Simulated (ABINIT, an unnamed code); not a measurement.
## PbO (F-43m): zone-centre phonons

Which modes does PbO (F-43m) have at the zone centre?

Method: DFT LDA, scalar-relativistic, plane waves, PseudoDojo norm-conserving pseudopotentials, in ABINIT 10.8.3.

The structure was built from a prototype and need not be the compound's stable phase.

**1. Set-up**

It takes space group F-43m (No. 216, cubic). The conventional cell has a = 5.516 Å, b = 5.516 Å, c = 5.516 Å, α = 90.00°, β = 90.00°, γ = 90.00°. Nearest to Pb lie 4 O at 2.39 Å. O has 4 Pb at 2.39 Å nearest. Farther neighbours and most contacts between anions are not listed.

**2. Relaxation**

The harmonic expansion needs vanishing forces, and a free crystal bears no stress, so cell and atoms are brought to rest. Stress is more sensitive to the basis than forces are: the last 3 Ha under the cutoff are smoothed with ecutsm, and the cutoff is raised above that of the later runs.

The starting cell comes from a relaxation made beforehand in the unnamed code (LDA, PseudoDojo NC).

relax.abi

```
# relaxation
ionmov 2
optcell 2
dilatmx 1.08
ntime 40
tolmxf 1.0d-05
tolvrs 1.0d-14
prtwf 0
prtden 0
chksymtnons 0

# basis, mesh and filling
ecut 44.0
ecutsm 3.0
ngkpt 10 10 10
nshiftk 1
shiftk 0.0 0.0 0.0
istwfk *1
occopt 7
tsmear 0.001
nband 17
nstep 100
diemac 9.0
prtebands 0
prtgsr 0
useylm 1

# cell and atoms
acell 7.370268345 7.370268345 7.370268345
rprim 
    0.0 0.7071067812 0.7071067812
    0.7071067812 0.0 0.7071067812
    0.7071067812 0.7071067812 0.0
ntypat 2
znucl 82 8
natom 2
typat 1 2
xred 
    0.0 0.0 0.0
    0.25 0.25 0.25
pp_dirpath "./pseudo"
pseudos "Pb.upf, O.upf"
```

Command:

```bash
$ OMP_NUM_THREADS=1 mpirun -n 4 abinit relax.abi > relax.log
```

Numbers of over 12 decimals in the logs are rounded to 6 here.

relax.abo, the main output file:

```text
[banners, grids, parts of the stress and lines that vanish by symmetry left out]
- input  file    -> relax.abi
- output file    -> relax.abo
- root for input  files -> relaxi
[...]
Symmetries : space group F-4 3 m (#216); Bravais cF (face-center cubic)
[...]
mpw =        4996          nfft =      110592          nkpt =          47
[...]
== DATASET  1 ==================================================================
[...]
cutoff_energies: {ecut:  44.0, pawecutdg:  -1.0, }
[...]
ETOT  1  -86.467778979737    -8.647E+01 9.148E-02 1.715E+03
 ETOT  2  -85.636474331618     8.313E-01 9.881E-03 7.359E+03
 ETOT  3  -86.727224746720    -1.091E+00 1.344E-02 1.692E+02
 ETOT  4  -86.743481834950    -1.626E-02 6.564E-04 5.483E+01
 ETOT  5  -86.748352063276    -4.870E-03 2.988E-04 1.367E+01
[...]
At SCF step   14       vres2   =  5.45E-17 < tolvrs=  1.00E-14 =>converged.
[...]
sigma(1 1)=  2.64881411E-07  sigma(3 2)=  0.00000000E+00
  sigma(2 2)=  2.64881411E-07  sigma(3 1)=  0.00000000E+00
  sigma(3 3)=  2.64881411E-07  sigma(2 1)=  0.00000000E+00
[...]
convergence: {deltae: -4.263E-14, res2:  5.446E-17, residm:  8.649E-07, diffor: null, }
etotal    :  -8.67492540E+01
[...]
ETOT  1  -86.749253993588    -8.675E+01 2.741E-07 1.448E-04
[...]
At SCF step    8       vres2   =  5.34E-15 < tolvrs=  1.00E-14 =>converged.
[...]
sigma(1 1)=  2.03146289E-07  sigma(3 2)=  0.00000000E+00
  sigma(2 2)=  2.03146289E-07  sigma(3 1)=  0.00000000E+00
  sigma(3 3)=  2.03146289E-07  sigma(2 1)=  0.00000000E+00
[...]
convergence: {deltae:  2.970E-12, res2:  5.344E-15, residm:  2.886E-09, diffor: null, }
etotal    :  -8.67492540E+01
[...]
ETOT  1  -86.749253833688    -8.675E+01 2.018E-09 1.567E-03
[...]
ETOT  8  -86.749254012384    -9.379E-13 3.689E-11 5.943E-14
 ETOT  9  -86.749254012385    -2.558E-13 3.673E-11 1.627E-15
 At SCF step    9       vres2   =  1.63E-15 < tolvrs=  1.00E-14 =>converged.
[...]
sigma(1 1)= -3.48965700E-11  sigma(3 2)=  0.00000000E+00
  sigma(2 2)= -3.48965665E-11  sigma(3 1)=  0.00000000E+00
  sigma(3 3)= -3.48965579E-11  sigma(2 1)=  0.00000000E+00
[...]
convergence: {deltae: -2.558E-13, res2:  1.627E-15, residm:  3.673E-11, diffor: null, }
etotal    :  -8.67492540E+01
[...]
At Broyd/MD step   3, gradients are converged :
[...]
sigma(1 1)= -3.48965700E-11  sigma(3 2)=  0.00000000E+00
  sigma(2 2)= -3.48965665E-11  sigma(3 1)=  0.00000000E+00
  sigma(3 3)= -3.48965579E-11  sigma(2 1)=  0.00000000E+00
[...]
- sigma(1 1)= -1.02669254E-06  sigma(3 2)=  0.00000000E+00
- sigma(2 2)= -1.02669243E-06  sigma(3 1)=  0.00000000E+00
- sigma(3 3)= -1.02669218E-06  sigma(2 1)=  0.00000000E+00
[...]
fcart     -0.0000000000E+00 -0.0000000000E+00 -0.0000000000E+00
           strten     -3.4896570009E-11 -3.4896566539E-11 -3.4896557866E-11
================================================================================

[key lines of the parts left out:]
pressure_GPa:   1.0267E-06
Total energy (etotal) [Ha]= -8.67492540123847E+01
```

The job ended after 54 s (4 MPI ranks of AMD EPYC 9R45, shared host).

Little changed from the start: no atom moved by 0.005 Å and no cell edge by 0.1 %.

Read from the output:

- volume per atom: 20.97 Å³
- pressure: 1.03e-6 GPa
- gap on the k-mesh: 0.2460 eV

**3. Self-consistent run for the response**

The response is built on these wavefunctions, so the potential is converged far more tightly than an energy would need. Occupations are smeared.

gs.abi

```
# ground state
tolvrs 1.0d-16
prtden 1
prtwf 1

# basis, mesh and filling
ecut 36.0
ngkpt 12 12 12
nshiftk 1
shiftk 0.0 0.0 0.0
istwfk *1
occopt 7
tsmear 0.001
nband 17
nstep 100
diemac 9.0
prtebands 0
prtgsr 0
useylm 1

# cell and atoms
acell 7.370017075 7.370017075 7.370017075
rprim 
    0.0 0.7071067812 0.7071067812
    0.7071067812 0.0 0.7071067812
    0.7071067812 0.7071067812 0.0
ntypat 2
znucl 82 8
natom 2
typat 1 2
xred 
    0.0 0.0 0.0
    0.25 0.25 0.25
pp_dirpath "./pseudo"
pseudos "Pb.upf, O.upf"
```

Command:

```bash
$ OMP_NUM_THREADS=1 mpirun -n 4 abinit gs.abi > gs.log
```

gs.abo, the main output file:

```text
[banners, grids, parts of the stress and lines that vanish by symmetry left out]
- input  file    -> gs.abi
- output file    -> gs.abo
- root for input  files -> gsi
[...]
Symmetries : space group F-4 3 m (#216); Bravais cF (face-center cubic)
[...]
mpw =        2954          nfft =       64000          nkpt =          72
[...]
== DATASET  1 ==================================================================
[...]
cutoff_energies: {ecut:  36.0, pawecutdg:  -1.0, }
[...]
ETOT  1  -86.483731001442    -8.648E+01 8.148E-02 9.838E+02
 ETOT  2  -85.659918285703     8.238E-01 5.627E-02 4.173E+03
 ETOT  3  -86.726264961697    -1.066E+00 1.324E-02 9.935E+01
 ETOT  4  -86.745555453839    -1.929E-02 7.594E-04 1.847E+01
 ETOT  5  -86.747235452257    -1.680E-03 1.022E-03 1.067E+01
[...]
ETOT 13  -86.748889781977     7.105E-13 7.221E-05 1.799E-14
 ETOT 14  -86.748889781978    -8.527E-13 1.786E-05 2.043E-17
 At SCF step   14       vres2   =  2.04E-17 < tolvrs=  1.00E-16 =>converged.
[...]
sigma(1 1)=  1.54526823E-05  sigma(3 2)=  0.00000000E+00
  sigma(2 2)=  1.54526823E-05  sigma(3 1)=  0.00000000E+00
  sigma(3 3)=  1.54526823E-05  sigma(2 1)=  0.00000000E+00
[...]
convergence: {deltae: -8.527E-13, res2:  2.043E-17, residm:  1.786E-05, diffor: null, }
etotal    :  -8.67488898E+01
[...]
sigma(1 1)=  1.54526823E-05  sigma(3 2)=  0.00000000E+00
  sigma(2 2)=  1.54526823E-05  sigma(3 1)=  0.00000000E+00
  sigma(3 3)=  1.54526823E-05  sigma(2 1)=  0.00000000E+00
[...]
- sigma(1 1)=  4.54633608E-01  sigma(3 2)=  0.00000000E+00
- sigma(2 2)=  4.54633608E-01  sigma(3 1)=  0.00000000E+00
- sigma(3 3)=  4.54633608E-01  sigma(2 1)=  0.00000000E+00
[...]
fcart      2.0182997852E-31  2.0182997852E-31 -6.0548993557E-31
           strten      1.5452682253E-05  1.5452682253E-05  1.5452682253E-05
================================================================================

[key lines of the parts left out:]
pressure_GPa:  -4.5463E-01
```

It took 21 s on 4 MPI ranks.

This step gave:

| Quantity | Value |
| --- | --- |
| pressure | -0.4546 GPa |
| gap on the k-mesh | 0.2294 eV |

The cell stands at -0.45 GPa: the relaxation ran with a smoothed and higher cutoff and on another k mesh.

**4. Linear response at Γ**

At q = 0 one unit cell holds all displacements. The response is solved for single atoms along the cell's directions, and symmetry skips those that follow from others. The crystal is treated as a metal, which screens a static field, so no field response is asked.

dfpt_gamma.abi

```

# common to the responses
getwfk_filepath "gso_WFK"
kptopt 2
nqpt 1
qpt 0.0 0.0 0.0
asr 0
chneut 0

# displacements
rfphon 1
rfatpol 1 2
rfdir 1 1 1
tolvrs 1.0d-10
prtwf 0

# basis, mesh and filling
ecut 36.0
ngkpt 12 12 12
nshiftk 1
shiftk 0.0 0.0 0.0
istwfk *1
occopt 7
tsmear 0.001
nband 17
nstep 100
diemac 9.0
prtebands 0
prtgsr 0
useylm 1

# cell and atoms
acell 7.370017075 7.370017075 7.370017075
rprim 
    0.0 0.7071067812 0.7071067812
    0.7071067812 0.0 0.7071067812
    0.7071067812 0.7071067812 0.0
ntypat 2
znucl 82 8
natom 2
typat 1 2
xred 
    0.0 0.0 0.0
    0.25 0.25 0.25
pp_dirpath "./pseudo"
pseudos "Pb.upf, O.upf"
```

Command:

```bash
$ OMP_NUM_THREADS=1 mpirun -n 4 abinit dfpt_gamma.abi > dfpt_gamma.log
```

dfpt_gamma.abo, the main output file:

```text
[banners, grids, parts of the stress and lines that vanish by symmetry left out]
- input  file    -> dfpt_gamma.abi
- output file    -> dfpt_gamma.abo
- root for input  files -> dfpt_gammai
- root for output files -> dfpt_gammao

 Symmetries : space group F-4 3 m (#216); Bravais cF (face-center cubic)
================================================================================
 Values of the parameters that define the memory need of the present run (RF).
     intxc =       0      iscf =       7    lmnmax =      18     lnmax =       6
     mgfft =      40  mpssoang =       3    mqgrid =    3001     natom =       2
  nloc_mem =       1    nspden =       1   nspinor =       1    nsppol =       1
      nsym =      24    n1xccc =    2501    ntypat =       2    occopt =       7
   xclevel =       1
-    mband =          17        mffmem =           1         mkmem =         217
-   mkqmem =         217        mk1mem =         217           mpw =        2954
      nfft =       64000          nkpt =         868
- my_mband =          17
================================================================================
================================================================================

--------------------------------------------------------------------------------
------------- Echo of variables that govern the present computation ------------
--------------------------------------------------------------------------------
-
- outvars: echo of selected default values
-   iomode0 =  0 , fftalg0 =312 , wfoptalg0 =  0
-
- outvars: echo of global parameters not present in the input file
-  max_nthreads =    1
-
 -outvars: echo values of preprocessed input variables
 [... echo left out ...]
================================================================================

 chkinp: Checking input parameters for consistency.

[...]
== DATASET  1 ==================================================================
-   mpi_nproc: 4, omp_nthreads: 1 (-1 if OMP is not activated)

--- !DatasetInfo
iteration_state: {dtset: 1, }
dimensions: {natom: 2, nkpt: 868, mband: 17, nsppol: 1, nspinor: 1, nspden: 1, mpw: 2954, }
cutoff_energies: {ecut:  36.0, pawecutdg:  -1.0, }
electrons: {nelect:   2.00000000E+01, charge:   0.00000000E+00, occopt:   7.00000000E+00, tsmear:   1.00000000E-03, }
meta: {optdriver: 1, rfphon: 1, }
...

 mkfilename: getwfk from: gso_WFK

 Real(R)+Recip(G) space primitive vectors, cartesian coordinates (Bohr,Bohr^-1):
 R(1)=  0.0000000  5.2113891  5.2113891  G(1)= -0.0959437  0.0959437  0.0959437
 R(2)=  5.2113891  0.0000000  5.2113891  G(2)=  0.0959437 -0.0959437  0.0959437
 R(3)=  5.2113891  5.2113891  0.0000000  G(3)=  0.0959437  0.0959437 -0.0959437
 Unit cell volume ucvol=  2.8306781E+02 bohr^3
 Angles (23,13,12)=  6.00000000E+01  6.00000000E+01  6.00000000E+01 degrees
 setup1 : take into account q-point for computing boxcut.

 getcut: wavevector=  0.0000  0.0000  0.0000  ngfft=  40  40  40
         ecut(hartree)=     36.000   => boxcut(ratio)=   2.00944

--- Pseudopotential description ------------------------------------------------
- pspini: atom type   1  psp file is ./pseudo/Pb.upf

- pspini: atom type   2  psp file is ./pseudo/O.upf

   1.00833902E+03                                ecore*ucvol(ha*bohr**3)
--------------------------------------------------------------------------------

 ==>  initialize data related to q vector <==

 The list of irreducible perturbations for this q vector is:
    1)    idir= 1    ipert=   1
    2)    idir= 1    ipert=   2

[...]
The perturbation idir=   2  ipert=   1 is
 symmetric of a previously calculated perturbation.
 So, its SCF calculation is not needed.

 The perturbation idir=   3  ipert=   1 is
 symmetric of a previously calculated perturbation.
 So, its SCF calculation is not needed.

 The perturbation idir=   2  ipert=   2 is
 symmetric of a previously calculated perturbation.
 So, its SCF calculation is not needed.

 The perturbation idir=   3  ipert=   2 is
 symmetric of a previously calculated perturbation.
 So, its SCF calculation is not needed.

--------------------------------------------------------------------------------
 Perturbation wavevector (in red.coord.)   0.000000  0.000000  0.000000
 Perturbation : displacement of atom   1   along direction   1
 Found     2 symmetries that leave the perturbation invariant.

[...]
dfpt_looppert : total number of electrons, from k and k+q
  fully or partially occupied states are    2.000000E+01 and    2.000000E+01.
 Initialisation of the first-order wave-functions :
  ireadwf=   0

--- !BeginCycle
iteration_state: {dtset: 1, }
solver: {iscf: 7, nstep: 100, nline: 4, wfoptalg: 0, }
tolerances: {tolvrs: 1.00E-10, }
...

     iter   2DEtotal(Ha)        deltaE(Ha) residm    vres2
-ETOT  1   4.619735     -1.021E+04 1.478E+01 2.583E+02
 ETOT  2   2.224006     -2.396E+00 3.726E-02 3.192E+01
 ETOT  3   2.213160     -1.085E-02 1.137E-03 2.150E+00
 ETOT  4   2.212149     -1.011E-03 5.041E-05 9.028E-02
 ETOT  5   2.212125     -2.427E-05 7.344E-06 8.649E-04
[...]
At SCF step   11       vres2   =  2.07E-11 < tolvrs=  1.00E-10 =>converged.
[...]
Mean square residual over all n,k,spin=   20.869E-16; max=  13.692E-12

 Thirteen components of 2nd-order total energy (hartree) are
 1,2,3: 0th-order hamiltonian combined with 1st-order wavefunctions
     kin0=   1.23101484E+04 eigvalue=   1.09955699E+03  local=  -6.54086009E+03
 4,5,6: 1st-order hamiltonian combined with 1st and 0th-order wfs
 loc psp =  -2.91501405E+03  Hartree=   9.31835822E+02     xc=  -1.58808995E+02
 note that "loc psp" includes a xc core correction that could be resolved
 7,8,9: eventually, occupation + non-local contributions
    edocc=   4.61442426E+01     enl0=   2.52452248E+03   enl1=  -1.75100636E+04
 1-9 gives the relaxation energy (to be shifted if some occ is /=2.0)
   erelax=  -1.02125388E+04
 10,11,12 Non-relaxation  contributions : frozen-wavefunctions and Ewald
 fr.local=   1.32378869E+03 fr.nonlo=   8.75064862E+03  Ewald=   6.75171962E+01
 13,14 Frozen wf xc core corrections (1) and (2)
 frxc 1  =  -3.92381071E+02  frxc 2 =   4.65177513E+02
 Resulting in :
 2DEtotal=    0.2212124322E+01 Ha. Also 2DEtotal=    0.601949693372E+02 eV
    (2DErelax=   -1.0212538828E+04 Ha. 2DEnonrelax=    1.0214750953E+04 Ha)
    (  non-var. 2DEtotal :    2.2121236334E+00 Ha)

[...]
Perturbation wavevector (in red.coord.)   0.000000  0.000000  0.000000
 Perturbation : displacement of atom   2   along direction   1
 Found     2 symmetries that leave the perturbation invariant.

--------------------------------------------------------------------------------

--------------------------------------------------------------------------------

 dfpt_looppert : total number of electrons, from k and k+q
  fully or partially occupied states are    2.000000E+01 and    2.000000E+01.
 Initialisation of the first-order wave-functions :
  ireadwf=   0

--- !BeginCycle
iteration_state: {dtset: 1, }
solver: {iscf: 7, nstep: 100, nline: 4, wfoptalg: 0, }
tolerances: {tolvrs: 1.00E-10, }
...

     iter   2DEtotal(Ha)        deltaE(Ha) residm    vres2
-ETOT  1   3.633758     -3.178E+03 3.901E+00 4.191E+03
[...]
ETOT 10   2.212099     -1.182E-11 8.981E-11 2.299E-09
 ETOT 11   2.212099     -6.366E-12 8.979E-12 5.310E-11

 At SCF step   11       vres2   =  5.31E-11 < tolvrs=  1.00E-10 =>converged.
[...]
Mean square residual over all n,k,spin=   23.758E-16; max=  89.794E-13

 Thirteen components of 2nd-order total energy (hartree) are
 1,2,3: 0th-order hamiltonian combined with 1st-order wavefunctions
     kin0=   3.48269204E+03 eigvalue=  -4.74537626E+00  local=  -1.21800425E+03
 4,5,6: 1st-order hamiltonian combined with 1st and 0th-order wfs
 loc psp =  -1.86494633E+03  Hartree=   5.11463187E+02     xc=  -1.17260873E+02
 note that "loc psp" includes a xc core correction that could be resolved
 7,8,9: eventually, occupation + non-local contributions
    edocc=   3.24066154E+01     enl0=   4.93201643E+02   enl1=  -4.49455965E+03
 1-9 gives the relaxation energy (to be shifted if some occ is /=2.0)
   erelax=  -3.17975299E+03
 10,11,12 Non-relaxation  contributions : frozen-wavefunctions and Ewald
 fr.local=   8.80886421E+02 fr.nonlo=   2.24543985E+03  Ewald=   6.75171962E+01
 13,14 Frozen wf xc core corrections (1) and (2)
 frxc 1  =  -9.56659647E+01  frxc 2 =   8.37875835E+01
 Resulting in :
 2DEtotal=    0.2212098548E+01 Ha. Also 2DEtotal=    0.601942680069E+02 eV
    (2DErelax=   -3.1797529907E+03 Ha. 2DEnonrelax=    3.1819650893E+03 Ha)
    (  non-var. 2DEtotal :    2.2120987120E+00 Ha)

[...]
---- first-order wavefunction calculations are completed ----

 ==> Compute Derivative Database <==

 [... matrices left out ...]
  Phonon wavevector (reduced coordinates) :  0.00000  0.00000  0.00000
 Phonon energies in Hartree :
   7.927272E-06  7.927272E-06  7.927272E-06  1.226428E-03  1.226428E-03
   1.226428E-03
 Phonon frequencies in cm-1    :
-  1.739835E+00  1.739835E+00  1.739835E+00  2.691698E+02  2.691698E+02
-  2.691698E+02

== END DATASET(S) ==============================================================
================================================================================

 -outvars: echo values of variables after computation
            acell      7.3700170750E+00  7.3700170750E+00  7.3700170750E+00 Bohr
           etotal      2.2120985481E+00
            fcart      0.0000000000E+00  0.0000000000E+00  0.0000000000E+00
           strten      0.0000000000E+00  0.0000000000E+00  0.0000000000E+00
================================================================================
```

Wall time 3.4 min (4 MPI ranks).

This step gave:

```
largest acoustic frequency at the zone centre before the sum rule : 1.74 cm⁻¹
highest optical zone-centre mode (no LO-TO term)                  : 269.2 cm⁻¹
lowest optical zone-centre mode                                   : 269.2 cm⁻¹
```

The acoustic modes at Γ come out as far as 1.7 cm⁻¹ from zero, where they should vanish, a small numerical error.

[end of part 1 of 2]

[Host names and launcher messages were left out of these logs when they were recorded.]

[Logs are printed without paths, hosts, clocks, repeated set-up lines and the standing remarks that a program may print on its own settings, such as how far it seeks lower states.]

[Hosts, paths, dates, database ids (printed as entryN), source tags and the programs' standing remarks are cut or masked in the printed files.]
